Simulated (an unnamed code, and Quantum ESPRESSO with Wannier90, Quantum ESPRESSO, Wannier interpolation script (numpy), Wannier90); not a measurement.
**1T MoBr2 monolayer: Hall conductivities by two programs**

Aim: run one cell of 1T MoBr2 monolayer through two programs and see how far the Hall conductivities agree.

Calculated with the unnamed code, and Quantum ESPRESSO with Wannier90; PBE, plane waves, spinors with spin–orbit coupling; Wannier interpolation.

Most raw output is cut from this account.

### 1. Set-up

The cell holds 3 atoms: 1 Mo and 2 Br. Its edges and angles: a = 3.759 Å, b = 3.759 Å, c = 16.160 Å, α = 90.0°, β = 90.0°, γ = 120.0°. own sheet built from covalent radii, 13 A of vacuum; start for a relaxation. Vacuum lies along c.

 

### 2. Coarse relaxation

The built sheet is only a guess, so atoms and in-plane cell are relaxed first, cheaply: no spin–orbit coupling and a coarse mesh. The height of the cell is held.

Contents of input.yaml:

```yaml
crystal:
  lattice:
    - [3.75928, 0.0, 0.0]
    - [-1.87964, 3.255632, 0.0]
    - [0.0, 0.0, 16.16]
  atoms:
    - { symbol: Mo, position: [0.0, 0.0, 0.5], spin: 2.0 }
    - { symbol: Br, position: [0.33333333, 0.66666667, 0.59783434] }
    - { symbol: Br, position: [0.66666667, 0.33333333, 0.40216566] }
magnetization:
  spin_polarized: true
kpoints:
  mp_grid: { grid: [5, 5, 1] }
scf:
  occupations: { method: fermi_dirac, width: 0.05 }
  max_iter: 100
hamiltonian:
  xc: pbe
relax:
  adjacent_minimum: "off"
  f_tol: 0.05
  max_steps: 40
  cell: { fix: [c, alpha, beta] }
```

Launch:

```
dft run input.yaml --threads 4 --pin off --max-ram 10240MiB --backend cpu --events-out ev --progress --plain --runs-dir out
```

It took 3.7 s on 4 threads of Arm Neoverse V2, shared host; peak memory 0.46 GiB; 13 s of CPU time.

Relaxation path:

| step | energy less that of the first step (eV) | largest force component (eV/Å) | pressure (GPa) | volume (Å³) |
| --- | --- | --- | --- | --- |
| 1 | 0.0000 | 0.4419 | -1.06 | 197.78 |
| 2 | 0.0117 | 0.6006 | 1.22 | 195.07 |
| 3 | -0.0324 | 0.0435 | -0.12 | 195.44 |
| 4 | -0.0328 | 0.0058 | 0.00 | 194.88 |
| 5* | -0.0326 | 0.0058 | 0.01 | 194.88 |

Relaxation steps marked * repeat the geometry before them on a plane-wave basis chosen anew for their cell, so energy and pressure can jump there. Relaxation step 2 was tried and not accepted.

Forces are held to the 12 operations that the run works with; a distortion that breaks them can't arise in this run.

```csv
cell as run,before,after,change
a (Å),3.759,3.732,-0.7 %
b (Å),3.759,3.732,-0.7 %
```

The atoms that moved most (Å, along periodic axes as changes of fractional coordinates times the final cell, across vacuum about the mean position):

```
atom     dx     dy      dz  length
 Br2  0.000  0.000  -0.051   0.051
 Br3  0.000  0.000   0.051   0.051
```

Final coordinates:

```cif
data_structure
_symmetry_space_group_name_H-M 'P 1'
_symmetry_Int_Tables_number 1
_cell_length_a 3.7317
_cell_length_b 3.7317
_cell_length_c 16.1600
_cell_angle_alpha 90.000
_cell_angle_beta 90.000
_cell_angle_gamma 120.000
_cell_volume 194.88
loop_
_atom_site_label
_atom_site_type_symbol
_atom_site_fract_x
_atom_site_fract_y
_atom_site_fract_z
_atom_site_occupancy
Mo1 Mo 0.00000 0.00000 0.50000 1
Br2 Br 0.33333 0.66667 0.59465 1
Br3 Br 0.66667 0.33333 0.40535 1
```

### 3. Relaxation

A finer mesh and a tighter force limit finish the relaxation; a new start also renews the basis for the changed cell.

input.yaml, the sections that differ from step 2:

```yaml
crystal:
  lattice:
    - [3.7316626781, 0.0, 0.0]
    - [-1.8658313391, 3.2317146776, 0.0]
    - [0.0, 0.0, 16.16]
  atoms:
    - { symbol: Mo, position: [0.0, 0.0, 0.5], spin: 2.0 }
    - { symbol: Br, position: [0.3333333333, 0.6666666667, 0.5946522488] }
    - { symbol: Br, position: [0.6666666667, 0.3333333333, 0.4053477512] }
kpoints:
  mp_grid: { grid: [7, 7, 1] }
relax:
  adjacent_minimum: "off"
  f_tol: 0.01
  max_steps: 60
  cell: { fix: [c, alpha, beta] }
# magnetization, scf, hamiltonian: as in step 2
```

Wall time 3.6 s (4 threads); peak memory 0.47 GiB.

Relaxation path:

| step | energy less that of the first step (eV) | largest force component (eV/Å) | pressure (GPa) | volume (Å³) |
| --- | --- | --- | --- | --- |
| 1 | 0.0000 | 0.0259 | -0.01 | 194.88 |
| 2 | -0.0005 | 0.0223 | -0.07 | 193.89 |
| 3 | -0.0006 | 0.0059 | -0.02 | 193.46 |
| 4* | -0.0006 | 0.0059 | -0.02 | 193.46 |

Relaxation steps marked * repeat the geometry before them on a plane-wave basis chosen anew for their cell, so energy and pressure can jump there.

Forces are held to the 12 operations that the run works with; a distortion that breaks them can't arise in this run.

```
cell as run  before  after  change
      a (Å)   3.732  3.718  -0.4 %
      b (Å)   3.732  3.718  -0.4 %
```

The atoms that moved most (Å, along periodic axes as changes of fractional coordinates times the final cell, across vacuum about the mean position):

```csv
atom,dx,dy,dz,length
Br2,0.000,0.000,0.013,0.013
Br3,0.000,0.000,-0.013,0.013
```

Final coordinates:

```xyz
3
Lattice="3.7180 0.0000 0.0000 -1.8590 3.2199 0.0000 0.0000 0.0000 16.1600" Properties=species:S:1:pos:R:3
Mo    0.0000    0.0000    8.0800
Br    0.0000    2.1466    9.6227
Br    1.8590    1.0733    6.5373
```

The relaxations use PAW potentials, the runs below norm-conserving ones.

### 4. The state with spin–orbit coupling, the unnamed code

Anomalous and spin Hall currents need spin–orbit coupling here, so the states are spinors from the start. The run fixes the density and the energy scale for the windows of the Wannier step. With the coupling on, the direction of the moments lowers the symmetry and decides which components may be finite. A path through the zone is solved too, as a test for the model.

Starting order: parallel moments, majority spin along (0.00, 0.00, 1.00).

Contents of input.yaml:

```yaml
crystal:
  lattice:
    - [3.7179678654, 0.0, 0.0]
    - [-1.8589839327, 3.2198546218, 0.0]
    - [0.0, 0.0, 16.16]
  atoms:
    - { symbol: Mo, position: [0.0, 0.0, 0.5], spin: 2.0, spin_axis: [0.0, 0.0, 1.0] }
    - { symbol: Br, position: [0.3333333333, 0.6666666667, 0.5954671923] }
    - { symbol: Br, position: [0.6666666667, 0.3333333333, 0.4045328077] }
kpoints:
  mp_grid: { grid: [7, 7, 1] }
  band_path:
    path:
      - [0.0, 0.0, 0.0]
      - [0.5, 0.0, 0.0]
      - [0.3333333333, 0.3333333333, 0.0]
      - [0.0, 0.0, 0.0]
    npoints: 15
scf:
  occupations: { method: fermi_dirac, width: 0.05 }
  n_extra_bands: 10
  max_iter: 120
hamiltonian:
  xc: pbe
  pseudopotentials: { kind: nc_fr }
magnetization:
  noncollinear: true
  spin_orbit: true
basis:
  ecutwfc: 870.0
output:
  write_bands: true
  eigenvalues: true
checkpoint:
  write: ck
```

Elapsed: 41 s, on 4 threads; peak memory 1.7 GiB.

Read from the output:

- Fermi energy: 1.267 eV
- magnetization: 1.994 μB

The run ends ferromagnetic, in the typed pattern.

The cutoff lies under the one recommended for these potentials, to save time; total energies need not be converged at it.

### 5. Topological invariants

The run restarts from the converged density, follows the filled states over planes of the zone, and reads parities where the symmetry of the state allows it.

input.yaml, the sections that differ from step 4:

```yaml
kpoints:
  mp_grid: { grid: [7, 7, 1] }
checkpoint:
  read: ck
output:
  topological_invariants: true
# crystal, scf, hamiltonian, magnetization, basis: as in step 4
```

It took 36 s on 4 threads; peak memory 3.3 GiB.

Planes of the zone:

```csv
normal,place,result
b3,centre,bands touch or are unresolved
```

The lowest 28 bands and the next ones touch, or come too close for this mesh to tell, so no index of the whole zone is read.

### 6. Overlaps and projections

Hall sums need up to millions of k-points, far too many to solve directly. Wannier functions carry the Hamiltonian from a coarse mesh to any point. States in the frozen window are kept exactly on the mesh, and the wide outer window gives the s and p orbitals states to project on.

Trial orbitals: Mo 5s, Mo 4d, Br 4s and Br 4p (28 spinor functions). The windows are counted from the Fermi energy of the run before: outer to 10.4 eV above it, frozen to 1.9 eV.

input.yaml, the sections that differ from step 5:

```yaml
checkpoint:
  read: ck
  post_process_only: true
output:
  wannier:
    kmesh: [4, 4, 1]
    projections:
      - { species: Mo, l: s, shell: 5 }
      - { species: Mo, l: d, shell: 4 }
      - { species: Br, l: s, shell: 4 }
      - { species: Br, l: p, shell: 4 }
    seedname: w
    disentanglement:
      window: [-16.36, 11.63]
      frozen_window: [-16.36, 3.16]
      conv_tol: 1.0e-07
      mix: 1.0
    minimise: true
    conv_tol: 1.0e-05
    max_iter: 1500
    write_tb: true
    ahc: { kmesh: [16, 16, 1], sigma_tolerance_s_per_cm: 25.0 }
# crystal, kpoints, scf, hamiltonian, magnetization, basis: as in step 5
```

The job ended after 62 s (4 threads; peak memory 2 GiB; 4 min of CPU time).

This step gave:

* gauge-invariant spread: 35.46 Å²
* total spread: 40.54 Å²
* line searches of the spread: 51
* subspace iterations: 25
* mean miss of frozen states between mesh points: 0.008265 eV

The run warns that some states missed the solver's threshold; the test on the path below shows whether that reached the model.

### 7. Sums over the zone

The Berry curvature peaks sharply where spin–orbit coupling splits states near the Fermi energy, so the sum is repeated on finer meshes, and a temperature smooths the occupation step.

A script picks the subspace from the projections, lowers the spread by a short descent, and takes spin and orbital operators from the orthonormalised projections. Pairs of states closer than 0.02 eV are damped in the spin and orbital sums (the key broadening serves the optics alone). Meshes are rounded to multiples of the Wannier mesh, and the results are averaged over the point group, which imposes its zeros and equalities. The tops of the windows are set anew from the energies on the Wannier mesh. The cell holds 16.2 Å along the normal, vacuum included. Logs give S/cm of that cell; tables and results give the sheet's conductance, and components with a current or field along the normal have no meaning. The axis is that of the majority spin, which the programs print as a positive magnetization.

Contents of berry.in:

```
seed = w
model = projections
fermi_energy = 1.26685
temperature = 100
threads = 4
electrons = 20
moments = 0.000 -0.000 1.380  0.000 -0.000 0.044  0.000 -0.000 0.044
meshes = 52 52 1  108 108 1  164 164 1
reduce_mesh = true
outer_window = -16.36 11.39
frozen_window = -16.36 3.41
subspace_iterations = 15
spread_steps = 150
start = atomic
broadening = 0.1
plane = -0.5 -0.5 -0.0  1 0 0  0 1 0
plane_points = 61
node_window = 0.2
node_mesh = 14
tight_binding_limit = true
bands_file = bands.tsv
path = 0 0 0  0.5 -0 0  0.33333333 0.33333333 0  0 0 0
check_window = 1.5
```

Launch:

```
python berry.py berry.in
```

It took 8.2 s on 4 threads; peak memory 0.14 GiB; 17 s of CPU time.

The model follows the run's bands within 1.5 eV of the Fermi energy to 17 meV r.m.s. and 85 meV at worst, inside the 50 and 400 meV that were set as limits.

On the meshes from coarse to fine the Hall conductance at 100 K reads 0.314, 0.332 and 0.336 e²/h. The last step changes it by about 1 %, so at the Fermi energy the sum has settled for this model.

On the meshes from coarse to fine the spin Hall component z:xy at 100 K reads 0.136, 0.144 and 0.146 (hbar/e) e²/h. The last step changes it by about 1 %, so at the Fermi energy the sum has settled for this model.

T = 100 K, mesh [164, 164, 1]. The anomalous Hall conductivity, xy by shift of the Fermi energy, zero at the neutral filling:

shift of the Fermi energy (eV), anomalous Hall conductivity, xy (e²/h) and a bar from the least value:
```
    -1.50      -0.88 ###
    -1.35      -0.02 ##################
    -1.20       0.07 ###################
    -1.05      -0.03 ##################
    -0.95       0.02 ###################
    -0.80       0.38 #########################
    -0.65       0.68 ##############################
    -0.50       0.32 ########################
    -0.35      -0.02 ##################
    -0.20       0.17 #####################
    -0.05       0.67 ##############################
     0.00       0.34 ########################
     0.05       0.16 #####################
     0.20      -0.07 #################
     0.35      -0.20 ###############
     0.50      -0.09 #################
     0.65      -0.64 #######
     0.80      -1.04 
     0.95      -0.82 ####
     1.05      -0.85 ###
     1.20       0.17 #####################
     1.35       0.41 #########################
     1.50       0.36 ########################
```

T = 100 K, mesh [164, 164, 1]. Table of spin Hall conductivity, z:xy by shift of the Fermi energy, zero at the neutral filling:

shift of the Fermi energy (eV), spin Hall conductivity, z:xy ((hbar/e) e²/h) and a bar from the least value:
```
    -1.50      0.332 ##########################
    -1.40      0.099 #####################
    -1.35      0.007 ####################
    -1.25     -0.040 ###################
    -1.20     -0.036 ###################
    -1.10     -0.002 ####################
    -1.00     -0.006 ###################
    -0.95     -0.022 ###################
    -0.85     -0.075 ##################
    -0.75     -0.151 #################
    -0.70     -0.340 #############
    -0.60     -0.755 #####
    -0.55     -0.552 #########
    -0.45     -0.123 #################
    -0.35     -0.006 ###################
    -0.30     -0.038 ###################
    -0.20      0.060 #####################
    -0.10      0.533 ##############################
    -0.05      0.300 #########################
     0.00      0.146 ######################
     0.05      0.058 #####################
     0.10      0.008 ####################
     0.20     -0.052 ###################
     0.30     -0.095 ##################
     0.35     -0.113 #################
     0.45     -0.126 #################
     0.55     -0.034 ###################
     0.60     -0.209 ###############
     0.70     -0.601 ########
     0.75     -0.621 #######
     0.85     -0.996 
     0.95     -0.391 ############
     1.00     -0.251 ###############
     1.10     -0.108 #################
     1.20      0.065 #####################
     1.25      0.116 ######################
     1.35     -0.023 ###################
     1.40     -0.160 ################
     1.50     -0.091 ##################
```

### 8. The state with spin–orbit coupling, Quantum ESPRESSO

The second program starts from the same cell and the same pattern of moments (typed as fractions of the valence charge, somewhat larger).

Starting order: parallel moments, majority spin along (0.00, 0.00, 1.00).

Contents of scf.in:

```
&control
  calculation = 'scf', prefix = 'w', outdir = './tmp', pseudo_dir = './pseudo'
/
&system
  ibrav = 0, nat = 3, ntyp = 2
  ecutwfc = 68
  occupations = 'smearing', smearing = 'fd', degauss = 0.003675
  nbnd = 39
  noncolin = .true., lspinorb = .true.
  starting_magnetization(1) = 0.214, angle1(1) = 0.0000, angle2(1) = 0.0000
/
&electrons
  conv_thr = 1e-09, mixing_beta = 0.4, mixing_mode = 'plain', electron_maxstep = 100
/
CELL_PARAMETERS angstrom
 3.71796787 0.00000000 0.00000000
 -1.85898393 3.21985462 -0.00000000
 0.00000000 -0.00000000 16.16000000
ATOMIC_SPECIES
 Mo 1.0 Mo.upf
 Br 1.0 Br.upf
ATOMIC_POSITIONS crystal
 Mo -0.00000000 -0.00000000 0.50000000
 Br 0.33333333 0.66666667 0.59546719
 Br 0.66666667 0.33333333 0.40453281
K_POINTS automatic
 7 7 1 0 0 0
```

Launch:

```
OMP_NUM_THREADS=1 mpirun -n 4 pw.x -nk 4 -in scf.in > scf.out
```

Read from the output:

```
Fermi energy           : 1.267 eV
magnetization          : 0, 0, 1.99 μB
absolute magnetization : 2.04 μB
```

The run ends ferromagnetic, in the typed pattern.

### 9. States on the Wannier mesh

This interface needs every point of a uniform mesh, without symmetry, and many empty states for the outer window.

Contents of nscf.in:

```
&control
  calculation = 'nscf', prefix = 'w', outdir = './tmp', pseudo_dir = './pseudo', verbosity = 'low'
/
&system
  ibrav = 0, nat = 3, ntyp = 2
  ecutwfc = 68
  occupations = 'smearing', smearing = 'fd', degauss = 0.003675
  nbnd = 102
  noncolin = .true., lspinorb = .true.
  starting_magnetization(1) = 0.214, angle1(1) = 0.0000, angle2(1) = 0.0000
  nosym = .true., noinv = .true.
/
&electrons
  conv_thr = 1e-09, mixing_beta = 0.4, mixing_mode = 'plain', electron_maxstep = 100, diago_full_acc = .true.
/
CELL_PARAMETERS angstrom
 3.71796787 0.00000000 0.00000000
 -1.85898393 3.21985462 -0.00000000
 0.00000000 -0.00000000 16.16000000
ATOMIC_SPECIES
 Mo 1.0 Mo.upf
 Br 1.0 Br.upf
ATOMIC_POSITIONS crystal
 Mo -0.00000000 -0.00000000 0.50000000
 Br 0.33333333 0.66666667 0.59546719
 Br 0.66666667 0.33333333 0.40453281
K_POINTS crystal
16
 0.0000000000 0.0000000000 0.0000000000 0.06250000
 0.0000000000 0.2500000000 0.0000000000 0.06250000
 0.0000000000 0.5000000000 0.0000000000 0.06250000
 ... (the rest of the uniform mesh)
```

Launch:

```
OMP_NUM_THREADS=1 mpirun -n 4 pw.x -nk 4 -in nscf.in > nscf.out
```

### 10. The interface to Wannier90

Overlaps between neighbouring points give spreads and the position operator; the spin matrices serve the spin current.

Contents of pw2wan.in:

```
&inputpp
  outdir = './tmp', prefix = 'w', seedname = 'w'
  write_mmn = .true., write_amn = .true., write_spn = .true., spn_formatted = .true.
/
```

Launch:

```
OMP_NUM_THREADS=1 mpirun -n 4 pw2wannier90.x -in pw2wan.in > pw2wannier90.out
```

[end of part 1 of 2]

[Logs and program files are shortened in this print: banners, set-up blocks, solver, clock and traceback lines can be left out without a mark of their own.]

[Logs are printed without paths, hosts, clocks, repeated set-up lines and the standing remarks that a program may print on its own settings, such as how far it seeks lower states.]

[Hosts, paths, dates, database ids (printed as entryN), source tags and the programs' standing remarks are cut or masked in the printed files.]

[Where a cell is said to come from a database of computed structures, the database is the Materials Project.]

[Lattice constants of own cells that a recipe calls measured were typed without a cited source.]

[This study's Quantum ESPRESSO runs used version 7.5.]
